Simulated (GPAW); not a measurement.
# How the plane-wave cutoff moves the magnetism of 1 ML Cr on Ta(001), 3 substrate layers

Wanted: the cheapest choice of the plane-wave cutoff that holds the magnetic results of 1 ML Cr on Ta(001), 3 substrate layers.

Calculated with GPAW 26.7.0; revPBE; plane waves with GPAW's PAW setups, scalar-relativistic.

Report form: the programs' logs are mostly left out.

## 1. The structure

The cell holds 4 atoms: 3 Ta and 1 Cr. Its edges and angles: a = 3.303 Å, b = 3.303 Å, c = 18.678 Å, α = 90.0°, β = 90.0°, γ = 90.0°. pseudomorphic film on the substrate's lattice, hard-sphere layer spacings, unrelaxed, 14 A of vacuum. Vacuum lies along c.

## 2. Rung 1 (250 eV), start ferro +

The ladder starts at a low cutoff and climbs, to see from where on the results stand still.

order1.py reads:

```python
import json
import numpy as np
from ase import Atoms
from ase.parallel import paropen, parprint
from gpaw import GPAW

atoms = Atoms(['Ta', 'Ta', 'Ta', 'Cr'],
    cell=[[3.30256, 0.0, 0.0],
         [0.0, 3.30256, 0.0],
         [0.0, 0.0, 18.677668]],
    scaled_positions=[[0.0, 0.0, 0.374779],
         [0.5, 0.5, 0.463188],
         [0.0, 0.0, 0.551598],
         [0.5, 0.5, 0.625221]],
    pbc=True,
    magmoms=[0.0, 0.0, 0.0, 2.5])
atoms.calc = GPAW(mode={'name': 'pw', 'ecut': 250},
    xc='revPBE',
    kpts={'size': (8, 8, 1), 'gamma': True},
    occupations={'name': 'fermi-dirac', 'width': 0.1},
    convergence={'density': 1e-05, 'energy': 1e-05},
    maxiter=200,
    symmetry={'tolerance': 1e-4},
    txt='order1.txt')
e = atoms.get_potential_energy(force_consistent=True)
res = {'free_energy': e, 'energy_sigma0': atoms.get_potential_energy(), 'fermi_energy': atoms.calc.get_fermi_level()}
res['moments'] = atoms.get_magnetic_moments().tolist()
res['total'] = atoms.get_magnetic_moment()
parprint('site moments (muB):', np.round(res['moments'], 3))
parprint(f"total moment: {res['total']:.3f} muB")
parprint(f'free energy: {e:.6f} eV')
atoms.calc.write('order1.gpw')
with paropen('results.json', 'w') as f:
    json.dump(res, f)
```

The run is started by

```
OMP_NUM_THREADS=1 mpirun -n 4 gpaw python order1.py > order1.log
```

Wall time 14 s (4 MPI ranks of Intel Xeon 6975P-C (Granite Rapids), shared host); peak memory 0.78 GiB; 54 s of CPU time.

Spin moment in the augmentation sphere by atom:

```tsv
atom	spin moment in the augmentation sphere (μB)
Ta1	0.12
Ta2	0.01
Ta3	-0.35
Cr4	2.63
```

This step gave:

```
magnetization : 2.775 μB
final state   : ferromagnetic
```

After 25 cycles the largest moment stands at 2.63 μB.

## 3. Rung 1 (250 eV), start antiferro q=(0,1/2,0) +-

The second start gives the energy difference between the two end states, the quantity that is followed up the ladder. Its q is in fractions of the reciprocal vectors of the first run's cell.

order2.py reads:

```python
import json
import numpy as np
from ase import Atoms
from ase.parallel import paropen, parprint
from gpaw import GPAW

atoms = Atoms(['Ta', 'Ta', 'Ta', 'Ta', 'Ta', 'Ta', 'Cr', 'Cr'],
    cell=[[3.30256, 0.0, 0.0],
         [0.0, 6.60512, 0.0],
         [0.0, 0.0, 18.677668]],
    scaled_positions=[[0.0, 0.0, 0.374779],
         [0.0, 0.5, 0.374779],
         [0.5, 0.25, 0.463188],
         [0.5, 0.75, 0.463188],
         [0.0, 0.0, 0.551598],
         [0.0, 0.5, 0.551598],
         [0.5, 0.25, 0.625221],
         [0.5, 0.75, 0.625221]],
    pbc=True,
    magmoms=[0.0, 0.0, 0.0, 0.0, 0.0, 0.0, 2.5, -2.5])
atoms.calc = GPAW(mode={'name': 'pw', 'ecut': 250},
    xc='revPBE',
    kpts={'size': (8, 4, 1), 'gamma': True},
    occupations={'name': 'fermi-dirac', 'width': 0.1},
    convergence={'density': 1e-05, 'energy': 1e-05},
    maxiter=200,
    symmetry={'tolerance': 1e-4},
    txt='order2.txt')
e = atoms.get_potential_energy(force_consistent=True)
res = {'free_energy': e, 'energy_sigma0': atoms.get_potential_energy(), 'fermi_energy': atoms.calc.get_fermi_level()}
res['moments'] = atoms.get_magnetic_moments().tolist()
res['total'] = atoms.get_magnetic_moment()
parprint('site moments (muB):', np.round(res['moments'], 3))
parprint(f"total moment: {res['total']:.3f} muB")
parprint(f'free energy: {e:.6f} eV')
atoms.calc.write('order2.gpw')
with paropen('results.json', 'w') as f:
    json.dump(res, f)
```

The run is started by

```
OMP_NUM_THREADS=1 mpirun -n 4 gpaw python order2.py > order2.log
```

Wall time 45 s (4 MPI ranks); peak memory 1 GiB.

Spin moment in the augmentation sphere by atom:

```tsv
atom	spin moment in the augmentation sphere (μB)
Ta1	0.00
Ta2	0.00
Ta3	-0.05
Ta4	0.05
Ta5	0.00
Ta6	0.00
Cr7	2.76
Cr8	-2.76
```

Read from the output:

```yaml
magnetization: 0 μB
final_state: antiferromagnetic
```

This start lies +34.5 meV a seeded atom from the first; its largest moment is 2.76 μB.

## 4. Rung 2 (325 eV), start ferro +

order1.py is the script of step 2 with these lines changed:

```diff
@@ -16,3 +16,3 @@
     magmoms=[0.0, 0.0, 0.0, 2.5])
-atoms.calc = GPAW(mode={'name': 'pw', 'ecut': 250},
+atoms.calc = GPAW(mode={'name': 'pw', 'ecut': 325},
     xc='revPBE',
```

The run is started by

```
OMP_NUM_THREADS=1 mpirun -n 4 gpaw python order1.py > order1.log
```

It took 17 s on 4 MPI ranks; peak memory 0.83 GiB.

This step gave:

```
magnetization  : 2.788 μB
final state    : ferromagnetic
largest moment : 2.645 μB
```

The largest moment moves by +0.02 μB from rung 1, at 1.3 times its CPU time.

## 5. Rung 2 (325 eV), start antiferro q=(0,1/2,0) +-

order2.py is the script of step 3 with these lines changed:

```diff
@@ -20,3 +20,3 @@
     magmoms=[0.0, 0.0, 0.0, 0.0, 0.0, 0.0, 2.5, -2.5])
-atoms.calc = GPAW(mode={'name': 'pw', 'ecut': 250},
+atoms.calc = GPAW(mode={'name': 'pw', 'ecut': 325},
     xc='revPBE',
```

The run is started by

```
OMP_NUM_THREADS=1 mpirun -n 4 gpaw python order2.py > order2.log
```

The job ended after 58 s (4 MPI ranks; peak memory 1.1 GiB).

Numbers from this step:

```yaml
magnetization: 0 μB
final_state: antiferromagnetic
largest_moment: 2.777 μB
```

This start lies +34.4 meV a seeded atom from the first, a change of -0.1 meV since rung 1; its largest moment is 2.78 μB.

## 6. Rung 3 (400 eV), start ferro +

order1.py is the script of step 4 with these lines changed:

```diff
@@ -16,3 +16,3 @@
     magmoms=[0.0, 0.0, 0.0, 2.5])
-atoms.calc = GPAW(mode={'name': 'pw', 'ecut': 325},
+atoms.calc = GPAW(mode={'name': 'pw', 'ecut': 400},
     xc='revPBE',
```

The run is started by

```
OMP_NUM_THREADS=1 mpirun -n 4 gpaw python order1.py > order1.log
```

Elapsed: 22 s, on 4 MPI ranks; peak memory 0.94 GiB.

This step gave:

* magnetization: 2.795 μB
* final state: ferromagnetic
* largest moment: 2.656 μB

The largest moment moves by +0.01 μB from rung 2, at 1.3 times its CPU time.

## 7. Rung 3 (400 eV), start antiferro q=(0,1/2,0) +-

order2.py is the script of step 5 with these lines changed:

```diff
@@ -20,3 +20,3 @@
     magmoms=[0.0, 0.0, 0.0, 0.0, 0.0, 0.0, 2.5, -2.5])
-atoms.calc = GPAW(mode={'name': 'pw', 'ecut': 325},
+atoms.calc = GPAW(mode={'name': 'pw', 'ecut': 400},
     xc='revPBE',
```

The run is started by

```
OMP_NUM_THREADS=1 mpirun -n 4 gpaw python order2.py > order2.log
```

It took 73 s on 4 MPI ranks; peak memory 1.4 GiB; 4.9 min of CPU time.

This step gave:

| Item | Value |
| --- | --- |
| magnetization | 0 μB |
| final state | antiferromagnetic |
| largest moment | 2.788 μB |

This start lies +34.5 meV a seeded atom from the first, a change of +0.1 meV since rung 2; its largest moment is 2.79 μB.

## 8. Rung 4 (500 eV), start ferro +

order1.py is the script of step 6 with these lines changed:

```diff
@@ -16,3 +16,3 @@
     magmoms=[0.0, 0.0, 0.0, 2.5])
-atoms.calc = GPAW(mode={'name': 'pw', 'ecut': 400},
+atoms.calc = GPAW(mode={'name': 'pw', 'ecut': 500},
     xc='revPBE',
```

The run is started by

```
OMP_NUM_THREADS=1 mpirun -n 4 gpaw python order1.py > order1.log
```

Elapsed: 34 s, on 4 MPI ranks; peak memory 1.1 GiB; 2.2 min of CPU time.

Read from the output:

| Item | Value |
| --- | --- |
| magnetization | 2.796 μB |
| final state | ferromagnetic |
| largest moment | 2.658 μB |

The largest moment is that of rung 3, at 1.5 times its CPU time.

## 9. Rung 4 (500 eV), start antiferro q=(0,1/2,0) +-

order2.py is the script of step 7 with these lines changed:

```diff
@@ -20,3 +20,3 @@
     magmoms=[0.0, 0.0, 0.0, 0.0, 0.0, 0.0, 2.5, -2.5])
-atoms.calc = GPAW(mode={'name': 'pw', 'ecut': 400},
+atoms.calc = GPAW(mode={'name': 'pw', 'ecut': 500},
     xc='revPBE',
```

The run is started by

```
OMP_NUM_THREADS=1 mpirun -n 4 gpaw python order2.py > order2.log
```

The job ended after 2.1 min (4 MPI ranks; peak memory 1.8 GiB; 8.3 min of CPU time).

Numbers from this step:

```yaml
magnetization: 0 μB
final_state: antiferromagnetic
largest_moment: 2.790 μB
```

This start lies +34.6 meV a seeded atom from the first, a change of +0.1 meV since rung 3; its largest moment is 2.79 μB.

## 10. Rung 5 (650 eV), start ferro +

order1.py is the script of step 8 with these lines changed:

```diff
@@ -16,3 +16,3 @@
     magmoms=[0.0, 0.0, 0.0, 2.5])
-atoms.calc = GPAW(mode={'name': 'pw', 'ecut': 500},
+atoms.calc = GPAW(mode={'name': 'pw', 'ecut': 650},
     xc='revPBE',
```

The run is started by

```
OMP_NUM_THREADS=1 mpirun -n 4 gpaw python order1.py > order1.log
```

Wall time 40 s (4 MPI ranks); peak memory 1.3 GiB.

Read from the output:

```
magnetization  : 2.797 μB
final state    : ferromagnetic
largest moment : 2.661 μB
```

The largest moment is that of rung 4, at 1.2 times its CPU time.

## 11. Rung 5 (650 eV), start antiferro q=(0,1/2,0) +-

order2.py is the script of step 9 with these lines changed:

```diff
@@ -20,3 +20,3 @@
     magmoms=[0.0, 0.0, 0.0, 0.0, 0.0, 0.0, 2.5, -2.5])
-atoms.calc = GPAW(mode={'name': 'pw', 'ecut': 500},
+atoms.calc = GPAW(mode={'name': 'pw', 'ecut': 650},
     xc='revPBE',
```

The run is started by

```
OMP_NUM_THREADS=1 mpirun -n 4 gpaw python order2.py > order2.log
```

It took 2.6 min on 4 MPI ranks; peak memory 2.2 GiB.

This step gave:

- magnetization: 0 μB
- final state: antiferromagnetic
- largest moment: 2.792 μB

This start lies +34.6 meV a seeded atom from the first, a change of -0.0 meV since rung 4; its largest moment is 2.79 μB.

## 12. Rung 6 (800 eV), start ferro +

order1.py is the script of step 10 with these lines changed:

```diff
@@ -16,3 +16,3 @@
     magmoms=[0.0, 0.0, 0.0, 2.5])
-atoms.calc = GPAW(mode={'name': 'pw', 'ecut': 650},
+atoms.calc = GPAW(mode={'name': 'pw', 'ecut': 800},
     xc='revPBE',
```

The run is started by

```
OMP_NUM_THREADS=1 mpirun -n 4 gpaw python order1.py > order1.log
```

It took 73 s on 4 MPI ranks; peak memory 1.7 GiB; 4.9 min of CPU time.

Read from the output:

- magnetization: 2.797 μB
- final state: ferromagnetic
- largest moment: 2.662 μB

The largest moment is that of rung 5, at 1.8 times its CPU time.

## 13. Rung 6 (800 eV), start antiferro q=(0,1/2,0) +-

order2.py is the script of step 11 with these lines changed:

```diff
@@ -20,3 +20,3 @@
     magmoms=[0.0, 0.0, 0.0, 0.0, 0.0, 0.0, 2.5, -2.5])
-atoms.calc = GPAW(mode={'name': 'pw', 'ecut': 650},
+atoms.calc = GPAW(mode={'name': 'pw', 'ecut': 800},
     xc='revPBE',
```

The run is started by

```
OMP_NUM_THREADS=1 mpirun -n 4 gpaw python order2.py > order2.log
```

Elapsed: 4.9 min, on 4 MPI ranks; peak memory 3 GiB; 20 min of CPU time.

This step gave:

```
magnetization  : 0 μB
final state    : antiferromagnetic
largest moment : 2.794 μB
```

This start lies +34.6 meV a seeded atom from the first, a change of +0.0 meV since rung 5; its largest moment is 2.79 μB.

## 14. An attempt with other settings

A slip in the input shows what the program catches and what it lets pass.

run.py reads:

```python
import json
import numpy as np
from ase import Atoms
from ase.parallel import paropen, parprint
from gpaw import GPAW

atoms = Atoms(['Ta', 'Ta', 'Ta', 'Cr'],
    cell=[[3.30256, 0.0, 0.0],
         [0.0, 3.30256, 0.0],
         [0.0, 0.0, 18.677668]],
    positions=[[0.0, 0.0, 0.374779],
         [0.5, 0.5, 0.463188],
         [0.0, 0.0, 0.551598],
         [0.5, 0.5, 0.625221]],
    pbc=True,
    magmoms=[0.0, 0.0, 0.0, 2.5])
atoms.calc = GPAW(mode={'name': 'pw', 'ecut': 550},
    xc='revPBE',
    kpts={'size': (8, 8, 1), 'gamma': True},
    occupations={'name': 'fermi-dirac', 'width': 0.1},
    convergence={'density': 1e-05, 'energy': 1e-05},
    maxiter=100,
    symmetry={'tolerance': 1e-4},
    txt='run.txt')
e = atoms.get_potential_energy(force_consistent=True)
res = {'free_energy': e, 'energy_sigma0': atoms.get_potential_energy(), 'fermi_energy': atoms.calc.get_fermi_level()}
res['moments'] = atoms.get_magnetic_moments().tolist()
res['total'] = atoms.get_magnetic_moment()
parprint('site moments (muB):', np.round(res['moments'], 3))
parprint(f"total moment: {res['total']:.3f} muB")
parprint(f'free energy: {e:.6f} eV')
atoms.calc.write('run.gpw')
with paropen('results.json', 'w') as f:
    json.dump(res, f)
```

The run is started by

```
OMP_NUM_THREADS=1 mpirun -n 4 gpaw python run.py > run.log
```

Wall time 13 s (4 MPI ranks); peak memory 0.93 GiB.

The program refused the input before any cycle.

The fault put into the input: positions typed as Cartesian.

Fractions read as ångström crowd the atoms near the origin; scaled_positions is the keyword for fractions.

## 15. The rungs together

Ladder, by row:

```tsv
rung	cutoff (eV)	state from the first start	state from the second start	second less first (meV a seeded atom)	moment, first (μB)	moment, second (μB)	CPU time (s)
1	250	ferromagnetic	antiferromagnetic	34.5	2.628	2.764	234.9
2	325	ferromagnetic	antiferromagnetic	34.42	2.645	2.777	299.9
3	400	ferromagnetic	antiferromagnetic	34.55	2.656	2.788	377.8
4	500	ferromagnetic	antiferromagnetic	34.62	2.658	2.79	632.1
5	650	ferromagnetic	antiferromagnetic	34.6	2.661	2.792	772.2
6	800	ferromagnetic	antiferromagnetic	34.61	2.662	2.794	1478
```

## 16. What came out

| Item | Value |
| --- | --- |
| range of the moment in the table, first start | 2.63 to 2.66 μB |
| range of CPU time | 3.9 min to 25 min |
| range of the energy difference | 34.4 to 34.6 meV a seeded atom |
| first rung from which all stay within 2 meV of the last | 1 |

What this shows: From rung 1 on the result stays within 0.19 meV of the last rung, inside the margin of 2 meV set for it, at 16 % of the last rung's cost. The first start ends lower on every rung of the table; whether functional and cell give the true order is another question.

[Logs and program files are shortened in this print: banners, set-up blocks, solver, clock and traceback lines can be left out without a mark of their own.]

[Logs are printed without paths, hosts, clocks, repeated set-up lines and the standing remarks that a program may print on its own settings, such as how far it seeks lower states.]

[Hosts, paths, dates, database ids (printed as entryN), source tags and the programs' standing remarks are cut or masked in the printed files.]

[Where a cell is said to come from a database of computed structures, the database is the Materials Project.]
